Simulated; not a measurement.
# Quasiparticle gap of GaN (honeycomb monolayer)

Wanted: the gap of GaN (honeycomb monolayer) with a many-body correction, and the time that it takes.

Main program and level: unnamed code; PBE, then G0W0 on it, plane waves, PAW.

**1. Starting point**

The cell holds 2 atoms: 1 Ga and 1 N. Cell: a = 3.207 Å, b = 3.207 Å, c = 23.200 Å, α = 90.0°, β = 90.0°, γ = 120.0°. Vacuum lies along c.

The structure was relaxed with PBE-D3(BJ). The runs that relaxed it are not among those shown. The Coulomb interaction is cut off across the vacuum.

**2. Bands along the symmetry lines**

Levels along a band path and on the mesh show where this functional puts the band edges.

This step: DFT, PBE, plane waves, PAW; PAW set soft_1.

Input file input.yaml:

```yaml
crystal:
  lattice:
    - [3.2065922944, 0.0, 0.0]
    - [-1.6032961472, 2.7769903865, 0.0]
    - [0.0, 0.0, 23.2]
  atoms:
    - { symbol: Ga, position: [0.3333333333, 0.6666666667, 0.5] }
    - { symbol: "N", position: [0.6666666667, 0.3333333333, 0.5] }
  periodic: [true, true, false]
kpoints:
  mp_grid: { grid: [9, 9, 1] }
  band_path:
    path:
      - [0, 0, 0]
      - [0.5, 0, 0]
      - [0.3333333333333, 0.3333333333333, 0]
      - [0, 0, 0]
    npoints: 10
hamiltonian:
  xc: pbe
  pseudopotentials: { kind: paw, paw: { folder: soft_1 } }
scf:
  occupations: { method: fermi_dirac, width: 0.02 }
  n_extra_bands: 4
output:
  eigenvalues: true
  write_density: true
  write_potential: true
  elf: true
  volumetric_format: npy
```

Command:

```
> dft run input.yaml --threads 4 --pin off --max-ram 17510MiB --backend cpu --events-out ev --progress --plain --runs-dir out
```

Numbers of over 12 decimals in the logs are rounded to 6 here.

The program printed:

```text
scf.n_extra_bands = 4 over 9 filled bands (N_el = 18.0): the run solves 13 bands
Engine: dft, aarch64-unknown-linux-gnu
Pseudopotentials: kind: paw
Pseudopotential: Ga, paw, valence charge 13, recommended cutoff 420 eV (normal), soft_1/Ga.paw
Pseudopotential: N, paw, valence charge 5, recommended cutoff 420 eV (normal), soft_1/N.paw
Functional definition: PBE
  parameter kappa = 0.804
  parameter beta = 0.066725
  exchange = pbe_x(kappa = kappa, mu = beta*pi^2/3)
  correlation = pbe_c(beta = beta)
Crystal: 2 atoms, lattice volume = 206.588 Å³
Basis set: ecut = 420 eV, 4085 PW (Γ)
Bands: 13, of which v1, the nominal top of the filled ones, is band 9 counted from 1 (8 counted from 0)
Symmetry: 12 space group operations
Space group: P-6m2 (ITA 187), of the structure as read, at distance tolerance 5.9e-5 Å
k-points: 12 of 81 (time reversal used)
Non-local potential: Ga, projectors of the file, l = 0: 2, l = 1: 2, l = 2: 3, l = 3: 1
Non-local potential: N, projectors of the file, l = 0: 2, l = 1: 2, l = 2: 1
PAW form: soft (Blöchl's): semilocal exchange-correlation on the pseudo side does not see the compensation charge
PAW one-centre angular grid: Ga, 590 points (default); XC on 64 Gauss nodes
PAW one-centre angular grid: N, 110 points (default); XC on 64 Gauss nodes
Initial density: superposition of atomic densities (neutral atoms: chi_scale 0, normalization atom)
Initial wavefunctions: pseudopotential atomic-orbital guess
Functional: x = pbe(κ = 0.804, μ = 0.219515), c = pbe(β = 0.066725)
SCF iter   1: F=—  HF=-4170.036303 eV  |F-HF|=—  |Δ(HF+E_count)|=         —  Δρ=6.18e-2  dr2=1.02e1  ethr=3.10e-3  ⟨swp⟩=8.2  Hψ=1278  notcnv=0
preconditioner: auto → none  [insulator: Δε(μ)=4.347 eV  Ē_g=16.962 eV  σ=0.020 eV  W_gap=1.00  n_scr=12 (ndim 8)  ℏωp=11.0 eV  f_vac=0.785  D(μ)=0.00/eV (n_scr^D=0)  ε∞_Penn≈1.4]
SCF iter   2: F=—  HF=-4168.235760 eV  |F-HF|=—  |Δ(HF+E_count)|=    1.80e0  Δρ=4.73e-2  dr2=4.02e0  ethr=3.10e-3  ⟨swp⟩=4.2  Hψ=526  notcnv=0
SCF iter   3: F=—  HF=-4167.226134 eV  |F-HF|=—  |Δ(HF+E_count)|=    1.01e0  Δρ=9.69e-3  dr2=1.15e-1  ethr=3.10e-3  ⟨swp⟩=3.0  Hψ=454  notcnv=0
SCF iter   4: F=—  HF=-4167.228039 eV  |F-HF|=—  |Δ(HF+E_count)|=   1.90e-3  Δρ=3.92e-3  dr2=2.84e-2  ethr=6.42e-4  ⟨swp⟩=4.3  Hψ=416  notcnv=0
SCF iter   5: F=—  HF=-4167.213116 eV  |F-HF|=—  |Δ(HF+E_count)|=   1.49e-2  Δρ=1.33e-3  dr2=5.20e-3  ethr=1.58e-4  ⟨swp⟩=3.1  Hψ=366  notcnv=0
SCF iter   6: F=—  HF=-4167.211722 eV  |F-HF|=—  |Δ(HF+E_count)|=   1.39e-3  Δρ=6.66e-4  dr2=1.08e-3  ethr=2.89e-5  ⟨swp⟩=3.2  Hψ=275  notcnv=0
SCF iter   7: F=—  HF=-4167.211432 eV  |F-HF|=—  |Δ(HF+E_count)|=   2.90e-4  Δρ=1.37e-4  dr2=3.89e-5  ethr=5.99e-6  ⟨swp⟩=3.5  Hψ=349  notcnv=0
SCF iter   8: F=—  HF=-4167.211408 eV  |F-HF|=—  |Δ(HF+E_count)|=   2.37e-5  Δρ=1.73e-5  dr2=3.76e-7  ethr=2.16e-7  ⟨swp⟩=3.4  Hψ=309  notcnv=0
SCF iter   9: F=-4167.211408 eV  HF=-4167.211408 eV  |F-HF|=3.83e-8  |Δ(HF+E_count)|=   1.65e-7  Δρ=4.77e-6  dr2=4.25e-8  ethr=5.56e-10  ⟨swp⟩=6.2  Hψ=875  notcnv=0
SCF 1 converged in 9 iterations: F = -4167.211408 eV  dr2 = 4.25e-8
  greatest PAW one-centre occupation: 0.996 electrons in one spin orbital (limit 2), on the Ga atom at site 0 (counted from 0), in its partial waves of l = 2
NSCF: frozen V_eff on 31 k-points
WARN: The output density's exchange-correlation potential varies sharply where the density is thin. Do not read a vacuum level from v_tot or v_xc, or from such a field of the output density. On a cell that repeats whose density bears no net charge and no dipole along the vacuum's axis use v_es (v_loc + v_h of the components); under efield.dipole_correction with no amplitude use v_es + v_field, which holds any externa [...]
SCF converged after 9 iterations
Free energy (F): -4167.211408 eV
Harris-Foulkes:  -4167.211408 eV  (|F-HF|=3.83e-8)
Internal energy: -4167.211408 eV  (E = F + TS)
E sigma→0 (E₀):  -4167.211408 eV
Fermi energy:    -4.192021 eV
--- Per-component energies (eV) ---
  E_band       = -269.224737
  E_kinetic    = 238.440763
  E_local      = -18844.427920  (includes V_loc(G=0)·N_el)
  E_nonlocal   = -55.978653
  E_hartree    = 9477.062785
  E_xc         = -121.274068
  E_vxc        = -129.315206  (∫ρ·V_xc dr)
  E_paw        = -2122.313554  (= ΣΔE_a)
  E_vpaw       = -432.066878  (= ΣTr[D̂ρ^β])
  E_aug_tail   = 0.000673  (compensation charges beyond the density's cutoff)
  E_ewald      = 7261.278566
  E_smearing   = -0.000000  (= −TS)
  E_closure    = 0.000000  (closes the sum)
  Σ components = -4167.211408   (vs F -4167.211408, Δ=0.00e0)
--- Band table (eV; the first three rows and the last of 12) ---
  k-point 0: bands = [... 5 lower, -17.7452, -7.8756, -5.5781, -5.5781, -3.1057, -0.5216 (-0.5253°), -0.1329, 0.6282]
  k-point 1: bands = [... 5 lower, -17.6784, -7.6812, -6.5837, -5.8239, -2.3939, -0.3555 (-0.3580°), 0.1728, 0.8225]
  k-point 2: bands = [... 5 lower, -17.4604, -8.3486, -7.1358, -6.3935, -1.3502, 0.0024 (0.0020°), 0.9465, 1.3664]
  k-point 11: bands = [... 5 lower, -16.2070, -10.8450, -9.5479, -5.2922, -0.2078, 2.1295, 3.5938, 4.0741]
  ° read free of the cell's end (the report's vacuum.weakly_bound_levels)
```

Elapsed: 2.2 s, on 4 threads of Arm Neoverse V1, shared host; peak memory 0.41 GiB; 8 s of CPU time.

Numbers from this step:

* filled bands: 9
* gap: 2.186 eV
* valence top at: K
* conduction bottom at: Γ
* least direct gap: 2.472 eV
* cell height: 23.2 Å
* thickness between outer atoms: 0 Å
* ionisation potential (top face): 5.292 eV
* electron affinity (top face): 3.106 eV

Over mesh and path the gap is 2.186 eV, from k = (0.333, 0.333, 0.000) to k = Γ. The least direct gap found is 2.472 eV, at k = Γ. The program's warnings for this run: xc potential rough in thin density.

The electronic bands at the labelled points (eV, zero at the top of the highest nominally filled band):

```csv
point,band 6,band 7,band 8,band 9,band 10,band 11,band 12,band 13
Γ,-12.45,-2.58,-0.29,-0.29,2.19,4.77,5.16,5.92
halfway,-12.09,-3.51,-1.67,-1.26,4.19,5.36,6.47,6.84
M,-11.28,-6.08,-2.08,-0.34,4.78,5.27,8.27,9.25
halfway,-11.11,-5.87,-3.16,-0.19,4.93,6.45,8.54,9.24
K,-10.91,-5.55,-4.26,0.00,5.08,7.42,8.89,9.37
halfway,-11.94,-3.89,-1.92,-1.40,4.77,5.41,6.97,7.16
Γ,-12.45,-2.58,-0.29,-0.29,2.19,4.77,5.16,5.92
```

The electronic bands as a text plot (rows in eV, shown from -8.0 to 5.9 only):

```
    5.6 |+  ++++  ++++         +++                ++++   ++++   +
    5.1 |+++++++++    ++++++++++++++++++++++++++++  +++++++++++++
    4.5 |         ++++
    3.9 |       ++                                    +++
    3.3 |     ++                                         ++
    2.7 |   ++                                             ++
    2.2 |+++                                                 ++++
    1.6 |
    1.0 |
    0.4 |
   -0.2 |***              *********************              ****
   -0.7 | ********    ****                     *****     *******
   -1.3 |   **    ****                              *****  **
   -1.9 |     ******  *********                     *******
   -2.5 |*********             ***                **     ********
   -3.1 |                         **           ***    ***
   -3.6 |         **                **       **     **
   -4.2 |           **                *******
   -4.8 |             **                          **
   -5.4 |               **            ************
   -6.0 |                 ************
   -6.5 |
   -7.1 |
   -7.7 |
         Γ                   M           K                      Γ
```

ELF in the ca plane at fractional y = 0.333, with atoms of N within 0.2 Å of it. It is the smooth field of the valence electrons, not physical close to the nuclei.

Ten even steps from '0' (0.00) to '9' (0.82), each cell a mean:
```
00000000000000000135788875310000000000000000
00000000000000001257996897531000000000000000
00000000000000001358972698531000000000000000
00000000000000001247997997521000000000000000
00000000000000000135678775310000000000000000
00000000000000000012333332100000000000000000
00000000000000000011222221100000000000000000
00000000000000000012333332100000000000000000
```
Columns run along c (16.0 Å, from fractional 0.16 to 0.84 of the cell), rows up along a (3.2 Å). Atoms in or near the plane, at fractional coordinates: N at (0.50, 0.67).

Valence density in the ca plane at fractional y = 0.333, with atoms of N within 0.2 Å of it. It is the smooth field of the valence electrons, not physical close to the nuclei.

Ten steps, logarithmic in the rise over the least value, from '0' (0.0 e/Å³) to '9' (3.4 e/Å³), each cell a mean:
```
00000000000000000013567653100000000000000000
00000000000000000014689864200000000000000000
00000000000000000024799974200000000000000000
00000000000000000013689864200000000000000000
00000000000000000013467653100000000000000000
00000000000000000012355542100000000000000000
00000000000000000012345432100000000000000000
00000000000000000012355542100000000000000000
```
Columns run along c (16.0 Å, from fractional 0.16 to 0.84 of the cell), rows up along a (3.2 Å). Atoms in or near the plane, at fractional coordinates: N at (0.50, 0.67).

**3. One-shot GW**

G0W0 replaces the xc potential by a self-energy built once from the orbitals of the start. Levels are corrected in the window of bands that the input names, at points of the mesh.

This step: G0W0 on PBE, plane waves, PAW; PAW set soft_1.

input.yaml, the sections that differ from step 2:

```yaml
kpoints:
  mp_grid: { grid: [6, 6, 1] }
scf:
  occupations: { method: fixed }
  convergence: { dr2_threshold: 1.0e-10 }
gw:
  n_empty_bands: 304
  ecut_chi: 75.0
  qp_bands: [v2, c2]
  qp_kpoints: band_edges
  screening: { model: contour_deformation }
# crystal, hamiltonian: as in step 2
# output: removed
```

The program printed:

```text
[...]
Crystal: 2 atoms, lattice volume = 206.588 Å³
Basis set: ecut = 420 eV, 4085 PW (Γ)
Bands: 13, of which v1, the nominal top of the filled ones, is band 9 counted from 1 (8 counted from 0)
Symmetry: 12 space group operations
[...]
k-points: 7 of 36 (time reversal used)
[...]
SCF iter   1: F=—  HF=-4170.036656 eV  |F-HF|=—  |Δ(HF+E_count)|=         —  Δρ=6.18e-2  dr2=1.02e1  ethr=3.10e-3  ⟨swp⟩=6.1  Hψ=542  notcnv=0  defer=14
[...]
SCF iter  11: F=-4167.207584 eV  HF=-4167.207584 eV  |F-HF|=5.82e-11  |Δ(HF+E_count)|=  7.46e-10  Δρ=2.11e-7  dr2=7.91e-11  ethr=1.00e-12  ⟨swp⟩=9.0  Hψ=626  notcnv=0
SCF 1 converged in 11 iterations: F = -4167.207584 eV  dr2 = 7.91e-11
[...]
NSCF: frozen V_eff on 7 k-points
G₀W₀ screening: q 1/7
[... further progress lines ...]
SCF converged after 11 iterations
Free energy (F): -4167.207584 eV
[...]
Internal energy: -4167.207584 eV  (E = F + TS)
E sigma→0 (E₀):  -4167.207584 eV
Fermi energy:    -5.287048 eV
[...]
--- Band table (eV; the first three rows and the last of 7) ---
  k-point 0: bands = [... 5 lower, -17.7423, -7.8718, -5.5716, -5.5716, -3.1024, -0.5201 (-0.5238°), -0.1319, 0.6289]
  k-point 1: bands = [... 5 lower, -17.5875, -7.4429, -7.4367, -6.0818, -1.8606, -0.1747 (-0.1761°), 0.5206, 1.0561]
  k-point 2: bands = [... 5 lower, -17.0615, -10.0521, -6.9670, -6.3722, -0.4696, 0.0059, 1.8253, 2.2726]
  k-point 6: bands = [... 5 lower, -16.2023, -10.8404, -9.5425, -5.2870, -0.2061, 2.1340, 3.5956, 4.0779]
  ° read free of the cell's end (the report's vacuum.weakly_bound_levels)
--- G₀W₀: contour deformation, 6 samples at zero and on the imaginary axis and 3 off it, 36 q-points, 304 empty bands' worth ---
  eigenvalues of the whole cell's RPA ε∞ on this k-mesh (on a slab, of 1 + 4πα/V) = 1.1016, 1.8286, 1.8286; static W/v taken at q = 0 is 0.708190
  gw.qp_kpoints: band_edges: 7 of 7 stored k-points solved, in 1 pass; an edge of the gap read off the rows below is read off those points alone
  `?` marks the rows in doubt; gw_qp.tsv's column doubts and the gw_qp event give each row's grounds
    ik  band        ε_KS         Σx   Σc(E_QP)       V_xc       Z   E_QP_lin       E_QP  E_QP is
     0     8     -5.5716   -24.4921     2.9149   -20.6688  0.7514    -6.5040    -6.4800  root
     0     9     -5.5716   -24.4921     2.9149   -20.6688  0.7514    -6.5040    -6.4800  root
     0    10     -3.1024    -8.5962    -2.8201   -12.4582  0.8026    -2.0310    -2.0605  root
     0    11     -0.5201    -2.1763    -1.3899    -4.0969  0.8658     0.0135     0.0107  root
     1     8     -7.4367   -23.2496     3.1092   -19.1080  0.7366    -8.5078    -8.4691  root
     1     9     -6.0818   -23.7879     3.0059   -19.8435  0.7476    -7.0471    -7.0201  root
     1    10     -1.8606    -7.9888    -2.6817   -11.6827  0.8000    -0.8191    -0.8483  root
     1    11     -0.1747    -3.1231    -1.7396    -5.5505  0.8459     0.5203     0.5130  root
     2     8     -6.9670   -22.6319     3.1906   -18.4752  0.7395    -7.9639    -7.9331  root
     2     9     -6.3722   -19.1472     3.1328   -14.9297  0.7282    -7.5017    -7.4569  root
     2    10     -0.4696    -7.7432    -3.2534   -12.1067  0.7905     0.6810     0.6405  root
     2    11      0.0059    -5.8368    -2.9448    -9.7644  0.7904     1.0187     0.9887  root
     3     8     -7.3636   -22.0912     3.2719   -17.8521  0.7357    -8.3625    -8.3308  root
     3     9     -5.6278   -20.4818     3.1016   -16.4098  0.7316    -6.6300    -6.5982  root
     3    10     -0.5097    -5.2783    -3.2211    -9.3604  0.7970     0.3731     0.3513  root
     3    11     -0.0202    -9.1555    -3.6748   -14.0518  0.7841     1.2528     1.2014  root
     4     8     -7.2092   -22.3244     3.1769   -18.1450  0.7376    -8.2470    -8.2117  root
     4     9     -6.6835   -18.7452     3.1855   -14.4402  0.7252    -7.8539    -7.8031  root
     4    10     -0.5209    -6.7730    -2.8902   -10.6783  0.7961     0.5270     0.4942  root
     4    11      0.1198    -5.3251    -2.6542    -8.9371  0.7988     1.1048     1.0775  root
     5     8     -8.2949   -21.2707     3.4154   -16.8234  0.7241    -9.3700    -9.3268  root
     5     9     -5.6766   -20.2896     3.0756   -16.2312  0.7320    -6.6923    -6.6594  root
     5    10     -0.2267    -5.6156    -3.2739    -9.8199  0.7900     0.7302     0.7036  root
     5    11      0.9468    -8.4489    -3.6956   -13.3892  0.7667     2.2503     2.1916  root
     6     8     -9.5425   -20.1224     3.7811   -15.2756  0.6996   -10.6652   -10.6081  root
     6     9     -5.2870   -21.1011     3.0788   -17.1124  0.7326    -6.2234    -6.1969  root
     6    10     -0.2061    -5.2417    -3.5084    -9.6645  0.7889     0.7340     0.7084  root
     6    11      2.1340    -9.4711    -4.4043   -15.2785  0.7386     3.6675     3.5371  root ?
```

Wall time 73 s (4 threads); peak memory 2 GiB.

This step gave:

```
bands summed                                    : 313
plane waves in the screening matrix             : 297
q-points in the mesh                            : 36
G0W0 gap over the corrected points              : 4.136 eV
k of the valence top                            : 0.3333, 0.3333, 0
k of the conduction bottom                      : 0, 0, 0
starting gap on the mesh                        : 2.185 eV
Z at the valence top                            : 0.7326
Z at the conduction bottom                      : 0.8026
least direct G0W0 gap over the corrected points : 4.419 eV
```

Over all 7 irreducible mesh points the G0W0 gap is 4.136 eV, from k = (0.333, 0.333, 0.000) to k = Γ. The PBE gap of this run on the mesh is 2.185 eV. The two states that bound the G0W0 gap lie that far apart at the start, so the correction of the gap is 4.136 − 2.185 = +1.951 eV. The start of this run differs from the step before in mesh (9×9×1 and 6×6×1). The program marks 1 of the 28 corrected levels as in doubt (energies apart), neither edge state among them.

Labels follow the order of the start: v1 is the top filled band, c1 the lowest empty one; levels that stay degenerate share a row, the window can cut a multiplet, doubted levels are not marked in this list, bands outside the window were not corrected, and the list may be a part of the corrected levels. The levels before and after the correction (eV, zero at the valence-band top of each column):

```csv
,conduction bottom,valence top
Kohn-Sham,2.18,0.00
G0W0,4.14,0.00
```

|  | level | occupation | energy (eV) |
| --- | --- | --- | --- |
| Kohn-Sham | Γ v2-v1 | 2 | -0.285 |
| Kohn-Sham | Γ c1 | 0 | 2.185 |
| Kohn-Sham | Γ c2 | 0 | 4.767 |
| Kohn-Sham | (0.333 0.333 0) v2 | 2 | -4.255 |
| Kohn-Sham | (0.333 0.333 0) v1 | 2 | 0.000 |
| Kohn-Sham | (0.333 0.333 0) c1 | 0 | 5.081 |
| Kohn-Sham | (0.333 0.333 0) c2 | 0 | 7.421 |
| G0W0 | Γ v2-v1 | 2 | -0.283 |
| G0W0 | Γ c1 | 0 | 4.136 |
| G0W0 | Γ c2 | 0 | 6.208 |
| G0W0 | (0.333 0.333 0) v2 | 2 | -4.411 |
| G0W0 | (0.333 0.333 0) v1 | 2 | 0.000 |
| G0W0 | (0.333 0.333 0) c1 | 0 | 6.905 |
| G0W0 | (0.333 0.333 0) c2 | 0 | 9.734 |

The parts of the quasiparticle energy for the two states that bound the G0W0 gap, in eV on the run's own scale (QP = start + Σx + Σc − Vxc, with Σc at the quasiparticle energy):

```
             edge                      k  band   start       Σx      Σc      Vxc      Z      QP
      valence top  (0.333, 0.333, 0.000)     9  −5.287  −21.101   3.079  −17.112  0.733  −6.197
conduction bottom                      Γ    10  −3.102   −8.596  −2.820  −12.458  0.803  −2.061
```

(Continued in part 2 of 2.)

[Paths, hosts, dates, memory and timing lines, banners, echoed tables and standing remarks are left out of the program output.]

[Logs are printed without paths, hosts, clocks, repeated set-up lines and the standing remarks that a program may print on its own settings, such as how far it seeks lower states.]

[Runs of the session that timed out or met a known fault of the program may be left out.]

[Cells called generated may have been cut or substituted from an entry of the Crystallography Open Database or the Materials Project.]

[Hosts, paths, dates, database ids (printed as entryN), source tags and the programs' standing remarks are cut or masked in the printed files.]
